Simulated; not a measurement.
## Electron scattering at the Σ9 (221) boundary in fcc Ag

Aim: the relaxed structure and the specific resistance of the Σ9 (221) boundary in fcc Ag.

Main program and level: unnamed code; plane-wave DFT, LDA, PAW files; relaxation of a bicrystal slab with its lowest layers held; PAW set soft_1, in the first sound run; inputs show where later runs differ.

Most raw output is cut from this account.

### 1. The structure

The cell holds 28 atoms: 28 Ag. Cell: a = 2.889 Å, b = 8.668 Å, c = 30.069 Å, α = 90.0°, β = 90.0°, γ = 90.0°. It derives from Ag. built on the (2 2 1) plane; 2 overlapping atoms removed and the grains opened by 0 Å. Vacuum lies along c.

### 2. Relaxing the bicrystal

The boundary is built by mirroring the lower grain in the boundary plane and removing any atoms that overlap. A thin bicrystal slab is relaxed first, with the lowest layers held and the upper grain free to shift and open.

The input, input.yaml:

```yaml
crystal:
  lattice:
    - [2.8893797293, 0.0, 0.0]
    - [0.0, 8.6681391879, 0.0]
    - [0.0, 0.0, 30.0689333324]
  atoms:
    - { symbol: Ag, position: [2.0e-10, 0.6666666666, 0.1662845817] }
    - { symbol: Ag, position: [0.5000000002, 0.9444444444, 0.1889336502] }
    - { symbol: Ag, position: [2.0e-10, 0.2222222222, 0.2115827188] }
    - { symbol: Ag, position: [0.5000000002, 0.5, 0.2342317874] }
    - { symbol: Ag, position: [1.0e-10, 0.7777777778, 0.256880856] }
    - { symbol: Ag, position: [0.5000000001, 0.0555555555, 0.2795299246] }
    - { symbol: Ag, position: [1.0e-10, 0.3333333333, 0.3021789932] }
    - { symbol: Ag, position: [0.5000000001, 0.6111111111, 0.3248280617] }
[... 16 atom lines left out ...]
    - { symbol: Ag, position: [0.5000000002, 0.3888888889, 0.7325112963] }
    - { symbol: Ag, position: [2.0e-10, 0.1111111111, 0.7551603648] }
    - { symbol: Ag, position: [0.5000000003, 0.8333333333, 0.7778094334] }
    - { symbol: Ag, position: [3.0e-10, 0.5555555555, 0.800458502] }
kpoints:
  mp_grid: { grid: [8, 3, 1] }
hamiltonian:
  xc: lda
  pseudopotentials: { kind: paw, paw: { folder: soft_1 }, xc_functional: pbe }
scf:
  occupations: { method: fermi_dirac, width: 0.1 }
relax:
  f_tol: 0.03
  max_steps: 80
  constraints: [{ sites: [0, 1, 2, 3, 4] }]
```

Launch:

```
$ dft run input.yaml --threads 4 --pin off --max-ram 15360MiB --backend cpu --events-out ev --progress --plain --runs-dir out
```

Run time: 17 min. Hardware: 4 threads of Arm Neoverse V2, shared host; peak memory 4.7 GiB; 66 min of CPU time.

The steps of the relaxation:

| step | energy less that of the first step (eV) | largest force component (eV/Å) |
| --- | --- | --- |
| 1 | 0.0000 | 0.7497 |
| 2 | -0.1878 | 0.2969 |
| 3 | -0.4481 | 0.2207 |
| 4 | -0.6267 | 0.1331 |
| 5 | -0.7846 | 0.1583 |
| 6 | -0.8814 | 0.1228 |
| 7 | -0.9286 | 0.0518 |
| 8 | -0.9306 | 0.0319 |
| 9 | -0.9322 | 0.0097 |
| 10 | -0.9344 | 0.0292 |
| 11 | -0.9367 | 0.0649 |
| 12 | -0.9387 | 0.0293 |
| 13 | -0.9387 | 0.0293 |
| 14 | -0.9397 | 0.0078 |

Forces are held to the 2 operations that the run works with; a distortion that breaks them can't arise in this run.

The atoms that moved most (Å):

| atom | dx | dy | dz | length |
| --- | --- | --- | --- | --- |
| Ag28 | 0.000 | 0.564 | -1.136 | 1.268 |
| Ag27 | 0.000 | 0.486 | -1.031 | 1.139 |
| Ag24 | 0.000 | 0.446 | -0.950 | 1.049 |
| Ag26 | 0.000 | 0.431 | -0.953 | 1.046 |
| Ag23 | 0.000 | 0.489 | -0.893 | 1.018 |
| Ag22 | 0.000 | 0.485 | -0.831 | 0.962 |
| Ag25 | 0.000 | 0.399 | -0.847 | 0.937 |
| Ag15 | 0.000 | 0.466 | -0.810 | 0.934 |

Numbers from this step:

```
free energy             : -208824.0067 eV
energy at zero smearing : -208823.8551 eV
Fermi energy            : 9.004 eV
```

The largest force component on a free atom ends at 0.0078 eV/Å, under the tolerance of 0.03, after 14 steps.

### 3. Transmission across the boundary

Bulk layers of each grain are laid under and over the relaxed boundary, and a lead is named in the middle of each, away from the free faces. The mesh across the current, 22×8, is finer than the density's, because channels open and close sharply across the zone. Energies from -0.1 to 0.1 eV in steps of 0.05 eV are too few for the program's thermal sum, so it prints no conductance; for a metal the transmission near the Fermi level serves, at a fraction of the cost.

This step: plane-wave DFT, LDA, PAW files; ballistic transport by layer matching (Landauer), zero bias; boundary relaxed in a short slab, bulk layers laid on; PAW set soft_1.

System of this step: Σ9 (221) boundary in fcc Ag. The cell holds 62 atoms: 62 Ag. Its edges and angles: a = 2.889 Å, b = 8.668 Å, c = 49.403 Å, α = 90.0°, β = 90.0°, γ = 90.0°. It derives from Ag. Regions: lower grain, 25 atoms (25 Ag); boundary, 17 atoms (17 Ag); upper grain, 20 atoms (20 Ag). Vacuum lies along c.

The input, input.yaml:

```yaml
crystal:
  lattice:
    - [2.8893797293, 0.0, 0.0]
    - [0.0, 8.6681391879, 0.0]
    - [0.0, 0.0, 49.4030091339]
  atoms:
    - { symbol: Ag, position: [-16.4999999996, -9.1666666667, 0.0809667279] }
    - { symbol: Ag, position: [-15.9999999996, -8.8888888889, 0.0947519881] }
    - { symbol: Ag, position: [-15.4999999996, -8.6111111111, 0.1085372482] }
    - { symbol: Ag, position: [-14.9999999996, -8.3333333334, 0.1223225084] }
    - { symbol: Ag, position: [-14.4999999996, -8.0555555556, 0.1361077686] }
    - { symbol: Ag, position: [-13.9999999997, -7.7777777778, 0.1498930287] }
    - { symbol: Ag, position: [-13.4999999997, -7.5, 0.1636782889] }
    - { symbol: Ag, position: [-12.9999999997, -7.2222222222, 0.177463549] }
[... 50 atom lines left out ...]
    - { symbol: Ag, position: [-12.9999999997, -7.1717449812, 0.8776774916] }
    - { symbol: Ag, position: [-13.4999999997, -7.449522759, 0.8914627518] }
    - { symbol: Ag, position: [-13.9999999997, -7.7273005368, 0.9052480119] }
    - { symbol: Ag, position: [-14.4999999997, -8.0050783145, 0.9190332721] }
kpoints:
  mp_grid: { grid: [9, 3, 1] }
hamiltonian:
  xc: lda
  pseudopotentials: { kind: paw, paw: { folder: soft_1 }, xc_functional: pbe }
scf:
  occupations: { method: fermi_dirac, width: 0.1 }
output:
  transmission:
    leads: [[13, 14], [50, 51]]
    kmesh: [22, 8]
    e_range: [-0.1, 0.1]
    de: 0.05
  write_potential: true
  write_density: true
  volumetric_format: npy
  elf: true
```

Elapsed: 27 min, on 4 threads; peak memory 9.9 GiB; 1.7 h of CPU time.

Numbers from this step:

- free energy: -462402.2013 eV
- energy at zero smearing: -462401.9586 eV
- Fermi energy: 13.76 eV
- cell area: 25.05 Å²
- transmission per spin nearest the Fermi level: 2.484
- open channels per spin nearest the Fermi level: 2.869
- open channels per spin, upper lead: 2.869
- step of the lead's potential: 14.6 meV
- step of the upper lead's potential: 42.8 meV

Per spin. Transmission, zone mean against energy, zero at the Fermi level:

| energy (eV) | transmission, zone mean |
| --- | --- |
| -0.1000 | 2.51 |
| -0.0500 | 2.49 |
| 0.0000 | 2.48 |
| 0.0500 | 2.47 |
| 0.1000 | 2.45 |

Per spin. Table of open channels, zone mean by energy, zero at the Fermi level:

| energy (eV) | lead | upper lead |
| --- | --- | --- |
| -0.1000 | 2.88 | 2.88 |
| -0.0500 | 2.87 | 2.87 |
| 0.0000 | 2.87 | 2.87 |
| 0.0500 | 2.87 | 2.87 |
| 0.1000 | 2.87 | 2.85 |

Transmission over k1 and k2. At 0.0000 eV from the Fermi level.

Values, 8 rows by 16 columns, each cell a mean:
```
2.84 1.88 1.89 2.21 2.71 2.73 2.71 1.91 1.54 2.24 2.69 2.73 2.71 1.99 1.88 1.89
2.93 1.90 2.55 2.69 2.78 2.82 2.80 2.48 1.38 2.59 2.82 2.81 2.76 2.67 2.34 1.90
3.18 2.63 2.65 2.72 2.79 2.87 2.92 2.89 2.85 2.90 2.91 2.85 2.77 2.70 2.63 2.64
3.18 2.59 2.67 2.72 2.79 2.89 2.95 2.93 2.92 2.94 2.94 2.86 2.77 2.70 2.64 2.59
3.18 2.63 2.65 2.72 2.79 2.87 2.92 2.89 2.85 2.90 2.91 2.85 2.77 2.70 2.63 2.64
2.93 1.90 2.55 2.69 2.78 2.82 2.80 2.48 1.38 2.59 2.82 2.81 2.76 2.67 2.34 1.90
2.84 1.88 1.89 2.21 2.71 2.73 2.71 1.91 1.54 2.24 2.69 2.73 2.71 1.99 1.88 1.89
2.80 1.88 1.89 1.94 1.97 3.04 2.10 0.27 0.00 0.54 2.67 2.74 1.97 1.92 1.88 1.89
```
Columns: k1 (b1) from -0.5 to 0.455; rows upwards: k2 (b2) from -0.5 to 0.375.

Open channels over k1 and k2. At 0.0000 eV from the Fermi level.

Ten even steps from '_' (2.00) to '@' (4.00):
```
@@________++++++++@@++++++@@++++++++________
@@____++++++++++++++++__++++++++++++++++____
@@++++++++++++++++++++++++++++++++++++++++++
@@++++++++++++++++++++++++++++++++++++++++++
@@++++++++++++++++++++++++++++++++++++++++++
@@____++++++++++++++++__++++++++++++++++____
@@________++++++++@@++++++@@++++++++________
@@____________@@@@@@______@@@@@@____________
```
Columns: k1 (b1) from -0.5 to 0.455; rows upwards: k2 (b2) from -0.5 to 0.375.

Electrostatic potential energy in the cb plane at fractional x = 0.000, with atoms of Ag within 0.2 Å of it. With pseudopotentials it is smooth inside the atoms' cores, unlike the true potential.

Ten even steps from '0' (-14 eV) to '9' (19 eV), each cell a mean:
```
89999999987300378601401799888899989999999999
99999998999877888602511787422589999999999999
98999988899999999720004884010169999999999999
75678998999999999874347882053059999999999999
10037999999999889998889983021059999999999999
03205898888999889999999986200389999999999999
05305886324799999999998998766899999999999999
00016861000489999999988999999999999999999999
42368850350289876789998999999999999999999999
88889850230288610148999999999889999999999999
99999973001587202106998889999889999999999999
99989987657897116306886336899999999999999999
99888999989998301017861000589999999999999999
99989999999998731268840340389877789999999999
78999999998899987889840330388520258999999999
48998889998899999999862001687202027999999999
38875457899999999999987546886126216999999999
48840003899999999888999888997202027999999999
78611511699877899989999999998621268999999999
99611511687411489999999998899877789999999999
99830003784011058998899998899999999999999999
99875357883054048885568999999999999999999999
89998889984021058830005899999999889999999999
```
Columns run along c (16.0 Å, from fractional 0.68 to 1.00 of the cell; values clipped at the 3rd and 97th percentile), rows up along b (8.7 Å). Atoms in or near the plane, at fractional coordinates: Ag at (0.68, 0.72), Ag at (0.71, 0.16), Ag at (0.74, 0.61), Ag at (0.77, 0.05), Ag at (0.79, 0.49), Ag at (0.82, 0.94), Ag at (0.85, 0.38), Ag at (0.88, 0.83), Ag at (0.91, 0.27).

Valence density in the cb plane at fractional x = 0.000, with atoms of Ag within 0.2 Å of it. It is the smooth field of the valence electrons, not physical close to the nuclei.

Ten steps, logarithmic in the rise over the least value, from '0' (0 e/Å³) to '9' (21 e/Å³), each cell a mean:
```
11000111112455321268985211111111111000000000
11000111111122111269985212344311110000000000
11111111110111111247764113687521000000000000
23211111110001111123432114899731000000000000
56642111110011111111111114798621000000000000
79863111111111111000111112566410000000000000
89973112443211111000111111222110000000000000
68752125786311111101111110111100000000000000
34421136998411122211111100011110000000000000
11111136897411256531111110011110000000000000
01111124665212479852111111111111000000000000
01111111232112589962112332111111000000000000
01111111111111478752125775311111000000000000
11111100011111245421137997411122210000000000
21111100011111112111137997411356521000000000
31111111111111001111125675212579752000000000
41123332111110001111112332112589862000000000
31146764111111001111111111112578752000000000
21258985211122111111100011111245421000000000
11258985212355311111100011111112210000000000
11146764213688631111111111110011110000000000
11123332114799741112321111110001111000000000
11111111113688631136753111110001111000000000
```
Columns run along c (16.0 Å, from fractional 0.68 to 1.00 of the cell), rows up along b (8.7 Å). Atoms in or near the plane, at fractional coordinates: Ag at (0.68, 0.72), Ag at (0.71, 0.16), Ag at (0.74, 0.61), Ag at (0.77, 0.05), Ag at (0.79, 0.49), Ag at (0.82, 0.94), Ag at (0.85, 0.38), Ag at (0.88, 0.83), Ag at (0.91, 0.27).

ELF in the cb plane at fractional x = 0.000, with atoms of Ag within 0.2 Å of it. It is the smooth field of the valence electrons, not physical close to the nuclei.

Ten even steps from '0' (0.00) to '9' (0.82), each cell a mean:
```
22111222222354322257864222222222222211000000
22111222222222222257974222344322222111000000
22211222221122222245653223566422221110000000
23222222211112222223332224698532211110000000
45532222221112222222222223677532111000000000
68753222222222222111222222455322110000000000
69853222343222222111222222222222100000000000
56642224665322222112222221122222110000000000
34422235896422222222222211122222110000000000
22222235786422245432222211122222111000000000
12222224554222467642222221122222111000000000
11222222232222479852222332222222211000000000
12222211222222356642224665222222211100000000
22222211122222234422235896322222221100000000
22222211122222222222235886322345432110000000
32222221222221112222224554222467642110000000
32223332222221111222222332222579753110000000
32235653222221112222211222222467642110000000
22247974222222222222111122222344432111000000
22247974222344322222111122221222222211000000
22235653223576532222211222211112222211000000
22223332223699632223322222211112222211000000
22222222223577532235553222221112222211000000
```
Columns run along c (16.0 Å, from fractional 0.68 to 1.00 of the cell), rows up along b (8.7 Å). Atoms in or near the plane, at fractional coordinates: Ag at (0.68, 0.72), Ag at (0.71, 0.16), Ag at (0.74, 0.61), Ag at (0.77, 0.05), Ag at (0.79, 0.49), Ag at (0.82, 0.94), Ag at (0.85, 0.38), Ag at (0.88, 0.83), Ag at (0.91, 0.27).

Over the solved energies the transmission per spin lies between 2.45 and 2.51, out of 2.87 channels of the lead on average (up to 2.88). The log calls the step of a lead's potential too much.

### 4. Specific resistance

This step: plane-wave DFT, LDA, PAW files; ballistic transport by layer matching (Landauer), zero bias; specific resistance of the boundary; PAW set soft_1.

This step gave:

- area resistance: 0.1768 fΩ m²
- T over the leads' mean channel count: 0.8643

Averaged over the energies near the Fermi level, 86.4 % of the channels pass, which makes 0.177 fΩ m².

By hand, with T and the leads' channels N averaged over the energies near the Fermi level: RA = A (h/2e²)(1/T − ½[1/N₁ + 1/N₂]) = 25.05×10⁻²⁰ m² × 12 906 Ω × (1/2.480 − ½[1/2.872 + 1/2.867]) = 0.177 fΩ m².

### 5. Single-crystal slab for reference

The free faces cost energy too. A single-crystal slab with the same faces and held layers is relaxed, so that they cancel.

This step: plane-wave DFT, LDA, PAW files; relaxation of a single-crystal slab with its lowest layers held; PAW set soft_1.

System of this step: Ag slab, plane (2, 2, 1). The cell holds 29 atoms: 29 Ag. Cell: a = 2.889 Å, b = 8.668 Å, c = 30.069 Å, α = 90.0°, β = 90.0°, γ = 90.0°. It derives from Ag. Vacuum lies along c.

The input, input.yaml:

```yaml
crystal:
  lattice:
    - [2.8893797293, 0.0, 0.0]
    - [0.0, 8.6681391879, 0.0]
    - [0.0, 0.0, 30.0689333324]
  atoms:
    - { symbol: Ag, position: [5.0e-10, 0.2222222222, 0.1662845817] }
    - { symbol: Ag, position: [0.5000000005, 0.4999999999, 0.1889336502] }
    - { symbol: Ag, position: [4.0e-10, 0.7777777777, 0.2115827188] }
    - { symbol: Ag, position: [0.5000000004, 0.0555555555, 0.2342317874] }
    - { symbol: Ag, position: [4.0e-10, 0.3333333333, 0.256880856] }
    - { symbol: Ag, position: [0.5000000004, 0.6111111111, 0.2795299246] }
    - { symbol: Ag, position: [4.0e-10, 0.8888888888, 0.3021789932] }
    - { symbol: Ag, position: [0.5000000004, 0.1666666666, 0.3248280617] }
[... 17 atom lines left out ...]
    - { symbol: Ag, position: [0.5000000001, 0.1666666667, 0.7325112963] }
    - { symbol: Ag, position: [0.0, 0.4444444444, 0.7551603648] }
    - { symbol: Ag, position: [0.5, 0.7222222222, 0.7778094334] }
    - { symbol: Ag, position: [0.0, 0.0, 0.800458502] }
kpoints:
  mp_grid: { grid: [8, 3, 1] }
hamiltonian:
  xc: lda
  pseudopotentials: { kind: paw, paw: { folder: soft_1 }, xc_functional: pbe }
scf:
  occupations: { method: fermi_dirac, width: 0.1 }
relax:
  f_tol: 0.03
  max_steps: 80
  constraints: [{ sites: [0, 1, 2, 3, 4] }]
```

It took 8.2 min on 4 threads; peak memory 4.8 GiB; 33 min of CPU time.

The steps of the relaxation:

| step | energy less that of the first step (eV) | largest force component (eV/Å) |
| --- | --- | --- |
| 1 | 0.0000 | 0.7430 |
| 2 | -0.1639 | 0.2752 |
| 3 | -0.3399 | 0.1704 |
| 4 | -0.4644 | 0.0681 |
| 5 | -0.5259 | 0.0167 |
| 6 | -0.5293 | 0.0092 |

The atoms that moved most (Å):

| atom | dx | dy | dz | length |
| --- | --- | --- | --- | --- |
| Ag29 | 0.000 | -0.123 | -0.829 | 0.838 |
| Ag28 | 0.000 | -0.044 | -0.726 | 0.727 |
| Ag25 | 0.000 | -0.012 | -0.651 | 0.651 |
| Ag27 | 0.000 | 0.010 | -0.649 | 0.649 |
| Ag24 | 0.000 | -0.032 | -0.593 | 0.594 |
| Ag26 | 0.000 | 0.039 | -0.546 | 0.547 |
| Ag23 | 0.000 | -0.040 | -0.527 | 0.529 |
| Ag22 | 0.000 | -0.006 | -0.512 | 0.512 |

Final coordinates:

```
Ag
1.0
     2.88938    0.00000    0.00000
     0.00000    8.66814    0.00000
     0.00000    0.00000   30.06893
Ag
29
Direct
  0.00000 0.22222 0.16628
  0.50000 0.50000 0.18893
  0.00000 0.77778 0.21158
  0.50000 0.05556 0.23423
  0.00000 0.33333 0.25688
  0.50000 0.61199 0.27641
  0.00000 0.89024 0.29888
  0.50000 0.16749 0.32134
  0.00000 0.44711 0.34240
  0.50000 0.72316 0.36367
  0.00000 0.00025 0.38605
  0.50000 0.27886 0.40763
  0.00000 0.55623 0.42927
  0.50000 0.83261 0.45099
  0.00000 0.11062 0.47278
  0.50000 0.38819 0.49447
  0.00000 0.66494 0.51623
  0.50000 0.94296 0.53793
  0.00000 0.22040 0.55963
  0.50000 0.49666 0.58149
  0.00000 0.77522 0.60277
  0.50000 0.05491 0.62488
  0.00000 0.32873 0.64703
  0.50000 0.60736 0.66750
  0.00000 0.88752 0.68820
  0.50000 0.17113 0.71436
  0.00000 0.44557 0.73358
  0.50000 0.71720 0.75367
  0.00000 0.98581 0.77289
```

Numbers from this step:

* free energy: -216283.3461 eV
* energy at zero smearing: -216283.1977 eV
* Fermi energy: 9.461 eV

The largest force component on a free atom ends at 0.0092 eV/Å, under the tolerance of 0.03, after 6 steps.

### 6. Bulk reference

The perfect crystal gives the energy per atom, for the atoms by which bicrystal and slab differ.

This step: plane-wave DFT, LDA, PAW files; bulk reference; PAW set soft_1.

System of this step: Ag. It takes space group Fm-3m (No. 225, cubic). Conventional cell: a = 4.086 Å, b = 4.086 Å, c = 4.086 Å, α = 90.00°, β = 90.00°, γ = 90.00°. Nearest to Ag lie 12 Ag at 2.89 Å.

input.yaml, the sections that differ from step 5:

```yaml
crystal:
  lattice:
    - [0.0, 2.0431, 2.0431]
    - [2.0431, 0.0, 2.0431]
    - [2.0431, 2.0431, 0.0]
  atoms:
    - { symbol: Ag, position: [0.0, 0.0, 0.0] }
kpoints:
  mp_grid: { grid: [18, 18, 18] }
# hamiltonian, scf: as in step 5
# relax: removed
```

Run time: 0.56 s. Hardware: 4 threads; peak memory 0.28 GiB.

This step gave:

| Quantity | Value |
| --- | --- |
| free energy | -7458.1800 eV |
| energy at zero smearing | -7458.1762 eV |
| Fermi energy | 16.79 eV |

### 7. Boundary energy

This step: plane-wave DFT, LDA, PAW files; bicrystal less single-crystal slab less bulk atoms, a boundary area; PAW set soft_1.

This step gave:

- excess energy of the cell: 1.166 eV
- boundary energy: 0.7461 J/m²

The boundary costs 0.75 J/m².

By hand: 1.17 eV / 25.05 Å² × 16.02 = 0.746 J/m².

### 8. Outcome

```
specific resistance of the boundary : 0.177 fΩ m²
share of channels that pass         : 0.864
boundary energy                     : 0.746 J/m²
```

The boundary has a specific resistance of 0.18 fΩ m² and an energy of 0.75 J/m². The boundary reflects 14 % of the channels; 0.18 fΩ m² is 1.8×10⁻¹² Ω·cm². That equals the resistance of 11 nm of bulk Ag at 300 K (measured 1.629 µΩ cm, CRC Handbook of Chemistry and Physics, 84th ed., 2003, Electrical Resistivity of Pure Metals). In the relaxation the upper grain slid sideways by about 0.5 Å, so the result belongs to the position that it found, not to the starting one. One starting structure was relaxed; another shift or atom count at the boundary may lie lower. A lead's potential steps by up to 43 meV from period to period, which the log calls too much, so longer leads could move the result.

[Logs are printed without paths, hosts, clocks, repeated set-up lines and the standing remarks that a program may print on its own settings, such as how far it seeks lower states.]

[Hosts, paths, dates, database ids (printed as entryN), source tags and the programs' standing remarks are cut or masked in the printed files.]
